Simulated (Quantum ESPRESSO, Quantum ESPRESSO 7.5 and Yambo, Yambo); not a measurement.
# PbO2 (1T monolayer): bands and cutoff in G0W0 with Yambo

Wanted: a converged G0W0 gap of PbO2 (1T monolayer), or an estimate of the limit.

Calculated with Quantum ESPRESSO 7.5 and Yambo 5.3.0; PBE and many-body steps on it, plane waves.

### Step 1. The structure

The cell holds 3 atoms: 1 Pb and 2 O. Its edges and angles: a = 3.418 Å, b = 3.418 Å, c = 14.000 Å, α = 90.0°, β = 90.0°, γ = 120.0°. Vacuum lies along c.

The structure was relaxed with PBE. The runs that relaxed it are not among those shown. Spin-orbit coupling is left out unless a step names it.

### Step 2. Empty states on the mesh, 9×9×1 mesh, 126 bands

This step: Quantum ESPRESSO 7.5; DFT, PBE, plane waves, norm-conserving pseudopotentials.

The sums over transitions need many empty states on a uniform mesh; this step solves for them.

pw.in

```
&control
  calculation = 'nscf'
  prefix = 'x'
  outdir = 'o'
  pseudo_dir = 'pseudo'
/
&system
  ibrav = 0
  nat = 3
  ntyp = 2
  ecutwfc = 72.0
  nbnd = 126
  force_symmorphic = .true.
/
&electrons
  conv_thr = 1e-9
  electron_maxstep = 80
  diago_full_acc = .true.
  diago_thr_init = 5e-6
/
ATOMIC_SPECIES
  Pb 207.2 Pb.upf
  O 15.999 O.upf
CELL_PARAMETERS angstrom
  3.4177735465 -0.0000000001 0.0000000000
  -1.7088867731 2.9598787157 0.0000000000
  0.0000000000 0.0000000000 14.0000000000
ATOMIC_POSITIONS crystal
  Pb 0.0000000000 0.0000000000 0.5000000000
  O 0.3333333333 0.6666666667 0.5761569020
  O 0.6666666667 0.3333333333 0.4238430980
K_POINTS automatic
  9 9 1 0 0 0
```

Launch:

```
$ OMP_NUM_THREADS=1 mpirun -n 4 pw.x -nk 4 -in pw.in > pw.out
```

What it wrote:

```text
Program PWSCF v.7.5 starts

     This program is part of the open-source Quantum ESPRESSO suite
     for quantum simulation of materials; please cite
         "P. Giannozzi et al., J. Phys.:Condens. Matter 21 395502 (2009);
         "P. Giannozzi et al., J. Phys.:Condens. Matter 29 465901 (2017);
         "P. Giannozzi et al., J. Chem. Phys. 152 154105 (2020);
     in publications or presentations arising from this work. More details at

     Atomic positions and unit cell read from directory:
     o/x.save/

     Message from routine setup:
[...]
31.7163  32.3206  32.7127  32.9668  33.1525  33.2996  33.9281  34.4606
     [... 4 further rows ...]
    47.5740  47.6389  47.6801  47.8889  47.9853  48.5904  48.8657  48.9892
    48.9893  49.4139  49.6797  49.7785  50.2093  50.8226

          k = 0.0000 0.3849 0.0000 (  9869 PWs)   bands (ev):

     [... further k-points ...]

     highest occupied, lowest unoccupied level (ev):    -3.2667   -2.0222

     XML data file, pseudopotentials, collected wavefunctions

=------------------------------------------------------------------------------=
   JOB DONE.
=------------------------------------------------------------------------------=
```

The job ended after 29 s (4 MPI ranks of Arm Neoverse V2, shared host; peak memory 0.68 GiB).

This step gave:

| Property | Result |
| --- | --- |
| gap | 1.245 eV |
| k of the valence top | 0.2222, 0.3333, 0 |
| k of the conduction bottom | 0, 0, 0 |
| least direct gap | 1.604 eV |
| k points computed | 12 |
| lowest point of the top converged band, above the valence top | 51.6768 eV |

On this mesh the gap is 1.245 eV.

The density comes from a self-consistent run that is not shown.

### Step 3. Conversion and set-up

This step: Yambo 5.3.0; conversion and set-up on PBE, plane waves, norm-conserving pseudopotentials.

The states are converted to the many-body program's format and the q mesh is built.

Launch:

```
$ (cd o/x.save; p2y > p2y.log; mv SAVE ../..); yambo > setup.log
```

What it wrote:

```text
 Yambo, version 5.3.0

 [02] CORE Variables Setup
 =========================

  [02.01] Unit cells
  ==================

  Cell kind             :  HCP
  Atoms in the cell     :  Pb  O
  number of Pb atoms    :  1
  number of O  atoms    :  2

  List of atomic masses
  Mass of Pb    :  207.2000
  Mass of O     :  15.99900

  List of atomic coordinates    : [cc]
  Pb1       :   0.00000   0.00000  13.22808  order 1
  O1       : -0.13396E-09   3.7289       15.243      order 2
  O2       :   3.22933   1.86445  11.21326  order 3

[...]
K/Q-points units:
 rlu = crystal or reduced units; cc = cartesian coordinates; iku = interal k-units

 Q [ 1]         [rlu]:  0.000000  0.000000  0.000000
 Q [ 2]         [rlu]:  0.80102E-17  0.11111       0.0000
 Q [ 3]         [rlu]:  0.16020E-16  0.22222       0.0000
[...]
Q [ 8]         [rlu]:  0.111111  0.333333  0.000000
 Q [ 9]         [rlu]:  0.111111  0.444444  0.000000
 Q [10]         [rlu]:  0.222222  0.222222  0.000000
 Q [11]         [rlu]:  0.222222  0.333333  0.000000
 Q [12]         [rlu]:  0.333333  0.333333  0.000000

  [03.01] X indexes
  =================

   [03.01.01] Sigma indexes
   ========================

 [06] Game Over & Game summary
```

### Step 4. 36 bands, 68 eV

G0W0 replaces the xc potential by the self-energy, built once from these orbitals. Only a window of levels is corrected, while the sums run over the empty bands that the input names.

This step: G0W0 on PBE, plane waves, norm-conserving pseudopotentials.

gw1.in

```
HF_and_locXC
gw0
dyson
ppa
em1d
rim_cut
rim_w
RandQpts= 3000000
RandGvec= 100 RL
CUTGeo= "slab z"
RandGvecW= 9 RL
EXXRLvcs= 72 Ry
VXCRLvcs= 288 Ry
Chimod= "HARTREE"
% BndsRnXp
 1 | 36 |
%
NGsBlkXp= 5 Ry
% LongDrXp
 1 | 1 | 0 |
%
% GbndRnge
 1 | 36 |
%
DysSolver= "n"
ExtendOut
PPAPntXp= 27.21138 eV
% QPkrange
 11 | 11 | 12 | 15 |
 1 | 1 | 12 | 15 |
%
```

Launch:

```
$ OMP_NUM_THREADS=1 mpirun -n 4 yambo -F gw1.in -J gw1 -C gw1 > gw1.log
```

What it wrote:

```text
 Yambo, version 5.3.0

 [02] CORE Variables Setup
 =========================

  [... cell, symmetries and grids as in the set-up ...]

  [02.05] Energies & Occupations
  ==============================

  [X] === General ===
  [X] Electronic Temperature                        :  0.000000  0.000000 [eV K]
  [X] Bosonic    Temperature                        :  0.000000  0.000000 [eV K]
  [X] Finite Temperature mode                       : no
  [X] El. density                                   :  0.18358E+24 [cm-3]
  [X] Fermi Level                                   : -3.266667 [eV]

  [X] === Gaps and Widths ===
  [X] Conduction Band Min                           :  1.244515 [eV]
  [X] Valence Band Max                              :  0.000000 [eV]
  [X] Filled Bands                                  :  13
  [X] Empty Bands                                   :   14  126
  [X] Direct Gap                                    :  1.604166 [eV]
  [X] Direct Gap localized at k                     :  1
  [X] Indirect Gap                                  :  1.244515 [eV]
  [X] Indirect Gap between kpts                     :  11   1
  [X] Last valence band width                       :  0.359651 [eV]
  [X] 1st conduction band width                     :  2.437372 [eV]

 [03] Transferred momenta grid and indexing
 ==========================================

 IBZ Q-points                                      :  12
 BZ  Q-points                                      :   81

 K/Q-points units:
 rlu = crystal or reduced units; cc = cartesian coordinates; iku = interal k-units

 Q [ 1]         [rlu]:  0.000000  0.000000  0.000000
 Q [ 2]         [rlu]:  0.80102E-17  0.11111       0.0000
 Q [ 3]         [rlu]:  0.16020E-16  0.22222       0.0000
 Q [ 4]         [rlu]:  0.24031E-16  0.33333       0.0000
 Q [ 5]         [rlu]:  0.32041E-16  0.44444       0.0000
 Q [ 6]         [rlu]:  0.111111  0.111111  0.000000
 Q [ 7]         [rlu]:  0.111111  0.222222  0.000000
 Q [ 8]         [rlu]:  0.111111  0.333333  0.000000
 Q [ 9]         [rlu]:  0.111111  0.444444  0.000000
 Q [10]         [rlu]:  0.222222  0.222222  0.000000
 Q [11]         [rlu]:  0.222222  0.333333  0.000000
 Q [12]         [rlu]:  0.333333  0.333333  0.000000

 [04] Coloumb potential Random Integration (RIM)
 ===============================================

 Performing RIM of v_slab

  [04.01] RIM initialization
  ==========================

  * Diagonal components only detected *

  8 x (sBL volume)        :  0.025633 [a.u.]
  sBZ random points       :  3000000
  Points outside the sBZ  :  24000829
  RL volume               :  0.259536 [a.u.]
  Integrated volume       :  0.259527 [a.u.]

  [04.02] RIM integrals
  =====================

  Gamma point sphere radius             :  0.029307 [a.u.]
  Points outside the sphere             :  2398884
  [Int_sBZ(q=0) 1/q^2]*(Vol_sBZ)^(-1/3) =:  7.176830
                                 should be <:  7.795600

  Summary of Coulomb integrals for non-metallic bands |Q|[au] RIM/Bare

  Q [1] 0.100000E-4 0.920626 * Q [2] 0.124814 0.875729
  Q [6] 0.216185 0.976731 * Q [3] 0.249629 0.990875
  Q [7] 0.330228 1.005297 * Q [4] 0.374443 1.007433
  Q [10] 0.432370 1.007958 * Q [8] 0.450025 1.007828
  Q [5] 0.499257 1.007206 * Q [11] 0.544053 1.006530
  Q [9] 0.571971 1.006074 * Q [12] 0.648554 1.004970
  Non-periodic chartesian directions : none
  Optical renormalization            :  26.45617 [au]
  Polarizability dimension           : length

 [05] Coloumb potential CutOffslab
 =================================

 Cut directionsZ
 Slab Cutoff:Z
 Symmetry test passed : yes

 [WARNING] [Xp] User bands 1-36 break level degeneracy

 [06] Dipoles
 ============

  [06.01] Setup: observables and procedures
  =========================================

 [07] Dynamic Dielectric Matrix (PPA)
 ====================================

 [WR./gw1//ndb.pp]---------------------------------------------------------------
  Brillouin Zone Q/K grids (IBZ/BZ)                :   12   81   12   81
[...]
BZ energy Double Grid                            : no
  BZ energy DbGd points                            : 0
  BZ Q point size factor                           : -1.000000
  X Optical Averaged directions                    : none

 [08] Local Exchange-Correlation + Non-Local Fock
 ================================================

 [VXC] Plane waves :   78893
 [EXS] Plane waves :   9893

 QP @ state[ 1 ] K range:  1  1
 QP @ state[ 1 ] b range:  12  15
 QP @ state[ 2 ] K range:  11  11
 QP @ state[ 2 ] b range:  12  15

 [xc] Functional : Perdew, Burke & Ernzerhof(X)+Perdew, Burke & Ernzerhof(C)
 [xc] LIBXC used to calculate xc functional
  PP Number of Atomic Species                      :  2
  NLCC RL compoments                               :   78893
  PP Number of Atomic Species                      :  2
  NLCC RL compoments                               :   78893

 [xc] E_xc :  -14.35109 [Ha]
      E_xc :  -28.70218 [Ry]

  Local XC kind (lXC) : Perdew, Burke & Ernzerhof(X)+Perdew, Burke & Ernzerhof(C)
  Non-Local XC kind (nlXC) : Hartree-Fock

  Corrections @ K [1] :  [eV]
 <12|nlXC|12> = -23.82030 -0.33928E-17 <12|lXC|12> = -19.84074 -0.37763E-15
 <13|nlXC|13> = -23.82030 -0.15847E-16 <13|lXC|13> = -19.84074 -0.38946E-29
 <14|nlXC|14> = -15.38952 -0.31236E-17 <14|lXC|14> = -16.80665  0.47204E-16
 <15|nlXC|15> = -8.004174  0.15843E-18 <15|lXC|15> = -11.22043 -0.87636E-28

  Corrections @ K [11] :  [eV]
 <12|nlXC|12> = -24.12073 -0.69124E-17 <12|lXC|12> = -19.26025 -0.37763E-15
 <13|nlXC|13> = -24.60992 -0.93463E-17 <13|lXC|13> = -19.49169 -0.18882E-15
 <14|nlXC|14> = -15.27601  0.14526E-17 <14|lXC|14> = -19.12774 -0.19472E-15
 <15|nlXC|15> = -8.383568  0.39119E-18 <15|lXC|15> = -12.93744 -0.24782E-15

 [09] Dyson equation: Newton solver
 ==================================

  [09.01] RIM-W interpolation
  ===========================

  [WARNING] RIM-W works only for 2D semiconductors with slab cutoff
  Found compatible q grid: 2D
  q_min[ 1 ]:  0.11111      0.40682E-11   0.0000     [rlu]
   0.111111  0.055556  0.000000 [iku]
  q_min[ 2 ]:  0.54961E-11  0.11111       0.0000     [rlu]
   0.92500E-11  0.11111       0.0000     [iku]
  G-vectors :   9
  G-vectors loaded:   61
  Number of interpolated frequencies:  2

  Evaluating coefficients q = 0
  Evaluating coefficients q = 0

  [09.02] RIM-W integrals
  =======================

  8 x (sBL volume)        :  0.025633 [a.u.]
  sBZ random points       :  3000000
  Points outside the sBZ  :  24000829
  RL volume               :  0.259536 [a.u.]
  Integrated volume       :  0.259527 [a.u.]

  [09.03] RIM integrals
  =====================

  Comparison between head Wc = W - v averages: < Wc > [au] RIM-W/RIM

   < -Wc [Q = 1] > 0.160270E-1 0.129730E-4 * < -Wc [Q = 2] > 0.004244 0.004143
   < -Wc [Q = 3] > 0.962833E-3 0.950293E-3 * < -Wc [Q = 4] > 0.348058E-3 0.344737E-3
   < -Wc [Q = 5] > 0.158895E-3 0.157842E-3 * < -Wc [Q = 6] > 0.001350 0.001330
   < -Wc [Q = 7] > 0.484144E-3 0.479409E-3 * < -Wc [Q = 8] > 0.213414E-3 0.211996E-3
   < -Wc [Q = 9] > 0.108102E-3 0.107643E-3 * < -Wc [Q = 10] > 0.239436E-3 0.237943E-3
   < -Wc [Q = 11] > 0.126411E-3 0.125910E-3 * < -Wc [Q = 12] > 0.754329E-4 0.752657E-4

  Comparison between head Wc = W - v averages: < Wc > [au] RIM-W/RIM

   < -Wc [G = 1,G`=0] > 0.160270E-1 0.129730E-4 * < -Wc [G = 2,G`=0] >-0.969456E-3  0.00000
   < -Wc [G = 3,G`=0] >-0.969487E-3  0.00000 * < -Wc [G = 4,G`=0] > 0.316164E-4  0.00000
   < -Wc [G = 5,G`=0] > 0.316198E-4  0.00000 * < -Wc [G = 6,G`=0] > 0.191578E-4  0.00000
   < -Wc [G = 7,G`=0] > 0.191511E-4  0.00000 * < -Wc [G = 8,G`=0] >-0.801365E-5  0.00000
   < -Wc [G = 9,G`=0] >-0.801314E-5  0.00000

 [10] G0W0 (W PPA)
 =================

 [  GW  ] Bands range     :    1   36
 [GW/PPA] G damping       :  0.100000 [eV]

 QP @ state[ 1 ] K range:  1  1
 QP @ state[ 1 ] b range:  12  15
 QP @ state[ 2 ] K range:  11  11
 QP @ state[ 2 ] b range:  12  15

  Sc/G bands                                       :    1   36
  Sc/G damping                                     :  0.100000 ev
  Sc bands terminator                              : no
  Sx RL components                                 :   9893

  QP @ state[ 1 ] K range                          :  1  1
  QP @ state[ 1 ] b range                          :  12  15
  QP @ state[ 2 ] K range                          :  11  11
  QP @ state[ 2 ] b range                          :  12  15
  GF energies kind                                 : Perdew, Burke & Ernzerhof(X)+Perdew, Burke & Ernzerhof(C)
  GF WF`s kind                                     : Perdew, Burke & Ernzerhof(X)+Perdew, Burke & Ernzerhof(C)
  Xs energies kind                                 : Perdew, Burke & Ernzerhof(X)+Perdew, Burke & Ernzerhof(C)
  Xs WF`s kind                                     : Perdew, Burke & Ernzerhof(X)+Perdew, Burke & Ernzerhof(C)

 [14] Game Over & Game summary
```

Numbers from this step:

```yaml
g0w0_gap_on_the_points_computed: 2.704 eV
starting_gap_on_the_mesh: 1.245 eV
k_of_the_valence_top: 0.2222, 0.3333, 0
k_of_the_conduction_bottom: 0, 0, 0
least_direct_g0w0_gap_on_the_computed_points: 2.750 eV
z_at_the_valence_top: 0.7172
z_at_the_conduction_bottom: 0.7699
```

The gap on the mesh goes from 1.24 eV to 2.70 eV, a correction of +1.46 eV.

(Part 1 of 2 ends here.)

[Paths, hosts, dates, memory and timing lines, banners, echoed tables and standing remarks are left out of the program output.]

[Logs are printed without paths, hosts, clocks, repeated set-up lines and the standing remarks that a program may print on its own settings, such as how far it seeks lower states.]

[Runs of the session that timed out or met a known fault of the program may be left out.]

[Hosts, paths, dates, database ids (printed as entryN), source tags and the programs' standing remarks are cut or masked in the printed files.]
